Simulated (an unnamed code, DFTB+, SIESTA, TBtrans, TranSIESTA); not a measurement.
# Transport through 1,3-propanediamine between two Ag chains, part 2 of 6

A study of how the conductance of 1,3-propanediamine between two Ag chains changes with the level of theory. The current runs along the third cell vector; the first and last atoms are layers of the leads.

SIESTA 5.4.2, TranSIESTA 5.4.2, TBtrans 5.4.2, the unnamed code and DFTB+ 25.1; PBE, numerical atomic orbitals (DZP), PseudoDojo norm-conserving files converted to PSML; other levels are named step by step (the session's first sound run).

So far. Step 2 (Bulk run of the lead): SIESTA lists orbital radii in bohr. The longest on the lead's atoms, 6.90 bohr, is 3.65 Å, so two such orbitals overlap up to 7.30 Å; the nearest atoms of layers two apart are 10.64 Å apart. The projectors of the pseudopotentials let the Hamiltonian reach a little farther than the overlap.

### 3. The junction at zero bias, case PBE, DZP

This step: PBE, numerical atomic orbitals (DZP), PseudoDojo norm-conserving files converted to PSML; open system by non-equilibrium Green functions (TranSIESTA 5.4.2).

The scattering region is made self-consistent with the leads attached; the density comes from a contour in the complex plane, and the charge is free to flow in or out.

DEV.fdf reads:

```
SystemLabel DEV
NumberOfAtoms 25
NumberOfSpecies 4
%block ChemicalSpeciesLabel
  1 47 Ag
  2 1 H
  3 7 N
  4 6 C
%endblock ChemicalSpeciesLabel
LatticeConstant 1.0 Ang
%block LatticeVectors
  9.536404 0.000000 0.000000
  0.000000 9.000000 0.000000
  0.000000 0.000000 32.742712
%endblock LatticeVectors
AtomicCoordinatesFormat Ang
%block AtomicCoordinatesAndAtomicSpecies
  4.768202 4.500000 1.330000 1
  4.768202 4.500000 3.990000 1
  4.768202 4.500000 6.650000 1
  4.768202 4.500000 9.310000 1
  4.768202 4.500000 11.970000 1
  3.338071 3.685817 13.903555 2
  3.338067 5.314173 13.903557 2
  3.951644 4.499996 13.904744 3
  5.419219 3.617738 15.100161 2
  5.419215 5.382257 15.100163 2
  4.770064 4.499996 15.112941 4
  3.250003 3.616951 16.371355 2
  3.250000 5.383034 16.371356 2
  3.902105 4.499994 16.371356 4
  4.770065 4.499995 17.629771 4
  5.419217 5.382256 17.642549 2
  5.419218 3.617736 17.642551 2
  3.951644 4.499997 18.837968 3
  3.338069 5.314175 18.839154 2
  3.338069 3.685819 18.839157 2
  4.768202 4.500000 20.772712 1
  4.768202 4.500000 23.432712 1
  4.768202 4.500000 26.092712 1
  4.768202 4.500000 28.752712 1
  4.768202 4.500000 31.412712 1
%endblock AtomicCoordinatesAndAtomicSpecies
XC.Functional GGA
XC.Authors PBE
PAO.BasisSize DZP
PAO.EnergyShift 0.01 Ry
PAO.SplitNorm 0.15
Mesh.Cutoff 300 Ry
ElectronicTemperature 300 K
Spin non-polarized
MaxSCFIterations 200
SCF.MustConverge true
SCF.DM.Tolerance 0.002
SCF.H.Tolerance 0.03 eV
TS.SCF.DM.Tolerance 0.0001
TS.SCF.H.Tolerance 2.205e-04 Ry
SCF.Mixer.Method Pulay
SCF.Mixer.Weight 0.1
SCF.Mixer.History 10
WriteMullikenPop 1
%block kgrid.MonkhorstPack
  1 0 0 0.0
  0 1 0 0.0
  0 0 5 0.0
%endblock kgrid.MonkhorstPack
%block TS.Elecs
  Left
  Right
%endblock TS.Elecs
%block TS.Elec.Left
  HS ELEC.TSHS
  DM-init bulk
  chemical-potential Left
  semi-inf-direction -A3
  electrode-position 1
  bulk true
  Eta 0.0001 eV
  Out-of-core true
  tbt.Out-of-core false
%endblock TS.Elec.Left
%block TS.Elec.Right
  HS ELEC.TSHS
  DM-init bulk
  chemical-potential Right
  semi-inf-direction +A3
  electrode-position end -1
  bulk true
  Eta 0.0001 eV
  Out-of-core true
  tbt.Out-of-core false
%endblock TS.Elec.Right
%block TS.ChemPots
  Left
  Right
%endblock TS.ChemPots
%block TS.ChemPot.Left
  mu V/2
  contour.eq
    begin
      C-Left
      T-Left
    end
%endblock TS.ChemPot.Left
%block TS.Contour.C-Left
  part circle
  from -110.0 eV + V/2 to -10 kT + V/2
  points 40
  method g-legendre
%endblock TS.Contour.C-Left
%block TS.Contour.T-Left
  part tail
  from prev to inf
  points 10
  method g-fermi
%endblock TS.Contour.T-Left
%block TS.ChemPot.Right
  mu -V/2
  contour.eq
    begin
      C-Right
      T-Right
    end
%endblock TS.ChemPot.Right
%block TS.Contour.C-Right
  part circle
  from -110.0 eV - V/2 to -10 kT - V/2
  points 40
  method g-legendre
%endblock TS.Contour.C-Right
%block TS.Contour.T-Right
  part tail
  from prev to inf
  points 10
  method g-fermi
%endblock TS.Contour.T-Right
TS.Elecs.Neglect.Principal true
TS.Contours.Eq.Pole 2.5 eV
%block TS.Contours.nEq
  neq
%endblock TS.Contours.nEq
%block TS.Contour.nEq.neq
  part line
  from -|V|/2 - 5 kT to |V|/2 + 5 kT
  delta 0.02 eV
  method mid-rule
%endblock TS.Contour.nEq.neq
Diag.ParallelOverK true
SaveElectrostaticPotential true
DM.UseSaveDM true
SolutionMethod transiesta
TS.Voltage 0 eV
TS.SCF.dQ.Converge false
TS.Contours.nEq.Eta 0.005 eV
```

Started as:

```console
$ OMP_NUM_THREADS=1 siesta DEV.fdf > dzp.scf0.out
```

Output:

```text
[set-up: chosen lines alone; mixer, timer, moment and ruler lines and repeats of a warning are left out throughout]
                           *  WELCOME TO SIESTA  *
reinit: Reading from file DEV.fdf
reinit: System Label: DEV
Semicore shell(s) with  8 electrons included in the valence for Ag
# WARNING: This information might be incomplete!
siesta: System type = chain
initatomlists: Number of atoms, orbitals, and projectors:     25   305   270
redata: Spin configuration                          = none
redata: Mesh Cutoff                                 =   300.0000 Ry
redata: Max. number of SCF Iter                     =      200
Total number of electrons:   222.000000
siesta: k-grid: Number of k-points = 3
ts: Voltage                                         =    0.0000 Volts
ts: Electronic temperature                          =  300.000000 K
ts: Solution method                                 =    BTD
ts:           >> Electrodes <<
ts: >> Left
ts:   Semi-infinite direction for electrode         = negative wrt. E3
ts:   Chemical shift                                =    0.000000 eV
ts:   Electronic temperature                        =  300.000000 K
ts:   Bulk H, S in electrode region                 =    T
ts: >> Right
ts:   Semi-infinite direction for electrode         = positive wrt. E3
ts:   Chemical shift                                =    0.000000 eV
ts:   Electronic temperature                        =  300.000000 K
ts:   Bulk H, S in electrode region                 =    T
ts:            >> Residual contour <<
ts:    Number of poles                              =   16
ts:          >> Equilibrium contour <<
 Left principal cell is perfect!
 Right principal cell is perfect!
Attempting to read DM, EDM from TSDE file... Failed...
Attempting to read DM from file... Failed...
transiesta: Initialization run using siesta
InitMesh: MESH = 100 x 96 x 360 = 3456000
InitMesh: Mesh cutoff (required, used) =   300.000   303.901 Ry
[...]
iscf     Eharris(eV)        E_KS(eV)     FreeEng(eV)     dDmax    Ef(eV) dHmax(eV)
   scf:    1   -43236.350359   -43316.551681   -43316.621797  1.897862 -2.143336 18.803425
   scf:    2   -43373.249690   -43348.730099   -43348.730207  0.972644 -3.025405 14.798586
   scf:    3   -43365.414065   -43358.600091   -43358.600137  0.429797 -3.650731  5.587725
   scf:    4   -43364.243074   -43361.834910   -43361.834957  0.206934 -3.948567  2.790241
   scf:    5   -43363.095622   -43362.538894   -43362.538947  0.081461 -4.013806  1.465563
   scf:    6   -43362.814306   -43362.777668   -43362.777747  0.057717 -4.036619  1.815896
   scf:    7   -43362.920377   -43362.867566   -43362.867651  0.043050 -4.123652  0.607928
   scf:    8   -43362.878936   -43362.875823   -43362.875908  0.013889 -4.147196  0.115325
   scf:    9   -43362.878767   -43362.877676   -43362.877760  0.009596 -4.145093  0.131245
   scf:   10   -43362.878289   -43362.878392   -43362.878475  0.004748 -4.156999  0.044822
   scf:   11   -43362.878484   -43362.878447   -43362.878531  0.002122 -4.160126  0.044756
   scf:   12   -43362.878538   -43362.878537   -43362.878620  0.002707 -4.161843  0.012280
   scf:   13   -43362.878552   -43362.878551   -43362.878634  0.001744 -4.163014  0.003139
SCF Convergence by DM+H criterion
max |DM_out - DM_in|         :     0.0017439708
max |H_out - H_in|      (eV) :     0.0031392237
SCF cycle converged after 13 iterations
[...]
*  WELCOME TO TRANSIESTA  *
[...]
transiesta: Initializing bulk DM in electrodes.
[...]
transiesta: Charge distribution, target =    222.00000
Total charge                  [Q]  :    221.85438
Device                        [D]  :    107.63079
Left                          [E1] :    56.64804
Left                 / device [C1] :     0.28777
Right                         [E2] :    56.64804
Right                / device [C2] :     0.28777
Other                         [O]  :      0.35196
Excess charge                [dQ]  : -1.45624E-01
ts-q:         D        E1        C1        E2        C2         dQ
ts-q:   107.683    56.648     0.315    56.648     0.315 -0.398E-01
[...]
iscf     Eharris(eV)        E_KS(eV)     FreeEng(eV)     dDmax    Ef(eV) dHmax(eV)
ts-scf:    1   -51759.953568   -51758.169390   -51758.169390  0.046693 -4.163014  0.559658
ts-q:   107.632    56.648     0.309    56.648     0.309 -0.101E+00
ts-scf:    2   -51757.341140   -51757.781243   -51757.781243  0.016521 -4.163014  0.236695
ts-q:   107.595    56.648     0.305    56.648     0.305 -0.148E+00
ts-scf:    3   -51757.108441   -51757.465317   -51757.465317  0.012076 -4.163014  0.102574
ts-q:   107.588    56.648     0.304    56.648     0.304 -0.156E+00
ts-scf:    4   -51757.324914   -51757.398950   -51757.398950  0.006042 -4.163014  0.094493
ts-q:   107.586    56.648     0.308    56.648     0.308 -0.151E+00
ts-scf:    5   -51757.594135   -51757.494220   -51757.494220  0.007239 -4.163014  0.028276
ts-q:   107.590    56.648     0.309    56.648     0.309 -0.144E+00
ts-scf:    6   -51757.600318   -51757.544612   -51757.544612  0.002165 -4.163014  0.029441
ts-q:   107.585    56.648     0.309    56.648     0.309 -0.149E+00
ts-scf:    7   -51757.507784   -51757.528315   -51757.528315  0.001940 -4.163014  0.010773
ts-q:   107.586    56.648     0.309    56.648     0.309 -0.149E+00
ts-scf:    8   -51757.527855   -51757.527772   -51757.527772  0.000432 -4.163014  0.001809
ts-q:   107.585    56.648     0.309    56.648     0.309 -0.149E+00
ts-scf:    9   -51757.510302   -51757.519343   -51757.519343  0.000229 -4.163014  0.004656
ts-q:   107.586    56.648     0.309    56.648     0.309 -0.149E+00
ts-scf:   10   -51757.527532   -51757.523236   -51757.523236  0.000112 -4.163014  0.001407
ts-q:   107.586    56.648     0.309    56.648     0.309 -0.149E+00
ts-scf:   11   -51757.525494   -51757.524298   -51757.524298  0.000056 -4.163014  0.000540
SCF Convergence by DM+H criterion
max |DM_out - DM_in|         :     0.0000559925
max |H_out - H_in|      (eV) :     0.0005401619
     Q(TS) - Q(dev)          :    -0.1486483261
SCF cycle converged after 11 iterations
[...]
siesta: E_KS(eV) =           -43363.2868
[...]
Max    2.024466    constrained
[...]
Max    2.024466    constrained
[...]
transiesta: Charge distribution, target =    222.00000
Total charge                  [Q]  :    221.85135
Device                        [D]  :    107.58580
Left                          [E1] :    56.64804
Left                 / device [C1] :     0.30875
Right                         [E2] :    56.64804
Right                / device [C2] :     0.30875
Other                         [O]  :      0.35196
Excess charge                [dQ]  : -1.48648E-01
[...]
siesta: Final energy (eV):
siesta:  Band Struct. =   -6589.729997
siesta:       Kinetic =   15406.937574
siesta:       Hartree =   34097.677947
siesta:         Edftu =       0.000000
siesta:       Eso     =       0.000000
siesta:    Ext. field =       0.000000
siesta:         Exch. =   -6375.077322
siesta:         Corr. =    -369.983704
siesta:     Bulk bias =       0.000000
siesta:   Exch.-corr. =   -6745.061025
siesta:  Ion-electron =  -84412.330874
siesta:       Ion-ion =   -1710.510425
siesta:       Ekinion =       0.000000
siesta: D3 dispersion =       0.000000
siesta:         Total =  -43363.286803
ts:         E-dN  =       0.000000
ts:     Band Stru =   -2952.402887
ts:       Kinetic =    6687.074751
ts:      Ion-elec =  -84086.705546
ts:         Total =  -51757.524298
siesta:         Fermi =      -4.163014
siesta: Atomic forces (eV/Ang):
siesta:      1   -0.000016   -0.000000    0.007207
siesta:      2   -0.001845   -0.000000    0.009050
siesta:      3    0.020414    0.000000    0.337423
siesta:      4    0.037615    0.000000   -0.122698
siesta:      5    0.442856    0.000002   -2.024466
siesta:      6   -0.463454   -0.564808   -0.051290
siesta:      7   -0.463434    0.564776   -0.051286
siesta:      8    0.128168    0.000024    0.309103
siesta:      9    0.469632   -0.560466   -0.096437
siesta:     10    0.469634    0.560466   -0.096438
siesta:     11   -0.736537    0.000009    0.365628
siesta:     12   -0.453294   -0.595540    0.000005
siesta:     13   -0.453307    0.595556    0.000003
siesta:     14    1.095860   -0.000033    0.000003
siesta:     15   -0.736564    0.000036   -0.365628
siesta:     16    0.469623    0.560445    0.096436
siesta:     17    0.469639   -0.560473    0.096439
siesta:     18    0.128178   -0.000005   -0.309110
siesta:     19   -0.463442    0.564789    0.051287
siesta:     20   -0.463442   -0.564791    0.051289
siesta:     21    0.442854    0.000001    2.024466
siesta:     22    0.037615    0.000000    0.122695
siesta:     23    0.020414    0.000000   -0.337423
siesta:     24   -0.001845   -0.000000   -0.009050
siesta:     25   -0.000016   -0.000000   -0.007208
siesta: ----------------------------------------
siesta:    Tot   -0.004696   -0.000009    0.000000
[...]
WARNING: BASIS_ENTHALPY and BASIS_HARRIS_ENTHALPY files are deprecated. They will be removed in future releases.
[...]
Mulliken Atomic Populations:
Atom #   charge [q] valence [e]  Species
     1     0.000000   19.000000  Ag
     2    -0.000013   19.000013  Ag
     3     0.021615   18.978385  Ag
     4    -0.132336   19.132336  Ag
     5     0.016608   18.983392  Ag
     6    -0.097015    1.097015  H
     7    -0.097015    1.097015  H
     8     0.303504    4.696496  N
     9    -0.152429    1.152429  H
    10    -0.152429    1.152429  H
    11     0.347349    3.652651  C
    12    -0.182924    1.182924  H
    13    -0.182924    1.182924  H
    14     0.398818    3.601182  C
    15     0.347349    3.652651  C
    16    -0.152429    1.152429  H
    17    -0.152429    1.152429  H
    18     0.303504    4.696496  N
    19    -0.097015    1.097015  H
    20    -0.097015    1.097015  H
    21     0.016609   18.983391  Ag
    22    -0.132335   19.132335  Ag
    23     0.021616   18.978384  Ag
    24    -0.000013   19.000013  Ag
    25    -0.000000   19.000000  Ag
--------------------
 Total     0.148648
[...]
dhscf: Vacuum level (max, mean) =    0.050568   -0.739859 eV
[...]
InitMesh               1       0.056       0.056     0.06
[...]
Job completed
Job completed
```

This step gave:

- orbitals: 305
- excess charge of the open region: -0.149 e

The open region is not held to a fixed charge; it ends 0.15 electron under neutrality, which is much: levels can be shifted. The largest force on an atom between the electrode layers and over 3 Å from them is 2.1 eV/Å, so this geometry lies well off its minimum at this level.

### 4. Transmission at zero bias, case PBE, DZP

This step: PBE, numerical atomic orbitals (DZP), PseudoDojo norm-conserving files converted to PSML; open system by non-equilibrium Green functions (TBtrans 5.4.2).

With the Hamiltonian fixed, the transmission follows on an energy grid along the real axis; no further self-consistency is needed.

TBT.fdf reads:

```
TS.Voltage 0 eV
%block TBT.k
  1 0 0 0.0
  0 1 0 0.0
  0 0 1 0.0
%endblock TBT.k
%block TBT.Contour.line
  from -2.0125 eV to 2.0125 eV
  delta 0.025 eV
  method mid-rule
%endblock TBT.Contour.line
TBT.T.Bulk true
TBT.DOS.Gf true
TBT.T.Eig 3
TBT.Elecs.Eta 0.0001 eV
TBT.DOS.A true
TBT.Current.Orb true
%include DEV.fdf
```

Started as:

```console
$ OMP_NUM_THREADS=1 tbtrans TBT.fdf > dzp.tbt0.out
```

Output:

```text
[set-up: chosen lines alone; mixer, timer, moment and ruler lines and repeats of a warning are left out throughout]
                           *  WELCOME TO TBtrans  *
reinit: Reading from file TBT.fdf
reinit: System Label: DEV
tbt: Number of transport k-points = 1
tbt: Electronic temperature (reference)             =  300.0000 K
tbt: No applied bias
tbt:           >> Electrodes <<
tbt: >> Left
tbt:   Chemical shift                               =    0.000000 eV
tbt:   Electronic temperature                       =  300.000000 K
tbt:   Electrode self-energy imaginary Eta          =  0.1000E-03 eV
tbt: >> Right
tbt:   Chemical shift                               =    0.000000 eV
tbt:   Electronic temperature                       =  300.000000 K
tbt:   Electrode self-energy imaginary Eta          =  0.1000E-03 eV
ts:              >> TBtrans contour <<
 Left principal cell is perfect!
 Right principal cell is perfect!
Region (19): [A]-device
  [ 4 -- 22 ]
  [ 1 -- 3 ]
  [ 4 -- 5 ]
  [ 23 -- 25 ]
  [ 21 -- 22 ]
Region (4): [TRI] device region
tbt: Estimated file size of DEV.TBT.nc: 14.244 MB
[...]
Currents (ensure entire Fermi function window):
Left -> Right, V [V] / I [A]:  0.00000     V /  0.00000     A
Left -> Right, V [V] / P [W]:  0.00000     V /  0.00000     W
```

Numbers from this step:

```yaml
transmission_at_the_fermi_level: 0.004845
open_channels_of_the_lead: 0.9997
conductance: 0.004847 G₀
thermopower: 8.270 μV/K
```

One spin; set to 0 where a lead has no channel. The transmission by energy, zero at the Fermi level:

energy (eV), transmission and a bar:
```
   -2.000     0.0015 ##
   -1.800     0.0009 #
   -1.600     0.0001 
   -1.400     0.0000 
   -1.200     0.0000 
   -1.075     0.0249 ##############################
   -1.000     0.0189 #######################
   -0.800     0.0109 #############
   -0.600     0.0086 ##########
   -0.400     0.0072 #########
   -0.200     0.0060 #######
    0.000     0.0048 ######
    0.200     0.0038 #####
    0.400     0.0029 ###
    0.600     0.0021 ###
    0.800     0.0015 ##
    1.000     0.0009 #
    1.200     0.0005 #
    1.400     0.0001 
    1.600     0.0000 
    1.800     0.0002 
    2.000     0.0013 ##
```

Mulliken DOS an atom, one spin over height of the atomic layer and energy from the Fermi level.

log10 of the mean of each cell in states/eV. Values, 12 rows by 9 columns:
```
-1.0 -1.0 -1.8 -2.3 -2.4 -2.3 -1.8 -1.0 -1.0
-1.1 -1.0 -2.0 -2.5 -2.8 -2.5 -2.0 -1.0 -1.1
-1.1 -0.9 -2.1 -2.6 -3.0 -2.6 -2.1 -0.9 -1.1
-1.2 -0.9 -2.1 -2.7 -3.1 -2.7 -2.1 -0.9 -1.2
-1.3 -0.8 -2.1 -2.8 -3.1 -2.8 -2.1 -0.8 -1.3
-1.2 -0.7 -2.1 -2.8 -3.2 -2.8 -2.1 -0.7 -1.2
-0.9 -0.7 -2.1 -2.8 -3.1 -2.8 -2.1 -0.7 -0.9
-0.5 -0.6 -2.0 -2.8 -3.1 -2.8 -2.0 -0.6 -0.5
 0.0 -0.6 -2.0 -2.8 -3.0 -2.8 -2.0 -0.6  0.0
-0.2 -1.0 -2.4 -3.2 -3.3 -3.2 -2.4 -1.0 -0.2
-0.4 -1.2 -3.3 -3.6 -3.8 -3.6 -3.3 -1.2 -0.4
 1.2 -0.5 -2.6 -3.1 -3.2 -3.1 -2.6 -0.5  1.2
```
Columns: height of the atomic layer (Å) from 9.31 to 23.4 (not evenly spaced); rows upwards: energy from the Fermi level (eV) from -2 to 2.

One spin. Open channels of the lead against energy, zero at the Fermi level:

```csv
energy (eV),open channels of the lead
-2.000,3.00
-1.900,3.00
-1.800,3.00
-1.700,3.00
-1.600,0.999
-1.500,0.998
-1.400,7.3e-8
-1.300,3.6e-9
-1.200,1.5e-8
-1.100,0.992
-1.000,0.999
-0.900,0.999
-0.800,0.999
-0.700,0.999
-0.600,0.999
-0.500,0.999
-0.400,1.000
-0.300,1.000
-0.200,1.000
-0.100,1.000
0.000,1.000
0.100,1.000
0.200,1.000
0.300,1.000
0.400,1.000
0.500,1.000
0.600,1.000
0.700,1.000
0.800,1.000
0.900,1.000
1.000,1.000
1.100,1.000
1.200,1.000
1.300,1.000
1.400,1.000
1.500,1.000
1.600,1.000
1.700,1.000
1.800,1.000
1.900,1.000
2.000,1.000
```

Eigenchannel transmission against energy, zero at the Fermi level:

```csv
energy (eV),channel 1,channel 2,channel 3
-2.000,0.00149,6.0e-6,2.5e-6
-1.800,8.7e-4,2.2e-6,2.4e-7
-1.600,5.0e-5,3.4e-12,5.8e-13
-1.400,5.4e-12,1.3e-14,5.6e-15
-1.200,5.4e-11,1.8e-15,1.2e-15
-1.000,0.0189,5.0e-16,3.2e-16
-0.800,0.0109,3.5e-16,1.8e-16
-0.600,0.00860,3.3e-16,9.5e-17
-0.400,0.00720,3.1e-16,6.3e-17
-0.200,0.00599,3.1e-16,4.9e-17
0.000,0.00484,3.1e-16,4.6e-17
0.200,0.00381,3.1e-16,5.0e-17
0.400,0.00290,3.1e-16,6.2e-17
0.600,0.00213,3.2e-16,8.5e-17
0.800,0.00148,4.0e-16,1.2e-16
1.000,9.3e-4,7.3e-16,1.5e-16
1.200,4.8e-4,2.2e-15,1.5e-16
1.400,1.5e-4,1.4e-14,1.5e-16
1.600,2.9e-8,1.7e-10,1.3e-16
1.800,2.3e-4,6.4e-14,1.0e-16
2.000,0.00132,4.6e-14,6.9e-17
```

The conductance is 0.00485 G0. At the Fermi level one eigenchannel carries it, with T = 0.0048. The thermopower is positive, since T(E) falls through the Fermi level. By hand: With G0 = 2e²/h = 77.48 µS, G = 0.00485 × 77.48 µS = 0.376 µS, a resistance of 2.66 MΩ. Mott's formula S = −(π²k²T/3e) d ln T/dE has the factor 7.33 µV/K × eV at 300 K; T(−0.05 eV) = 0.005122 and T(+0.05 eV) = 0.004574 give a slope of -1.13 per eV and S ≈ 8.29 µV/K, against 8.27 from the full integral.

[end of part 2 of 6]

[Logs are printed without paths, hosts, clocks, repeated set-up lines and the standing remarks that a program may print on its own settings, such as how far it seeks lower states.]

[Hosts, paths, dates, database ids (printed as entryN), source tags and the programs' standing remarks are cut or masked in the printed files.]

[The hand estimate by Mott's formula is printed only where it lies within 25 % of the full integral.]
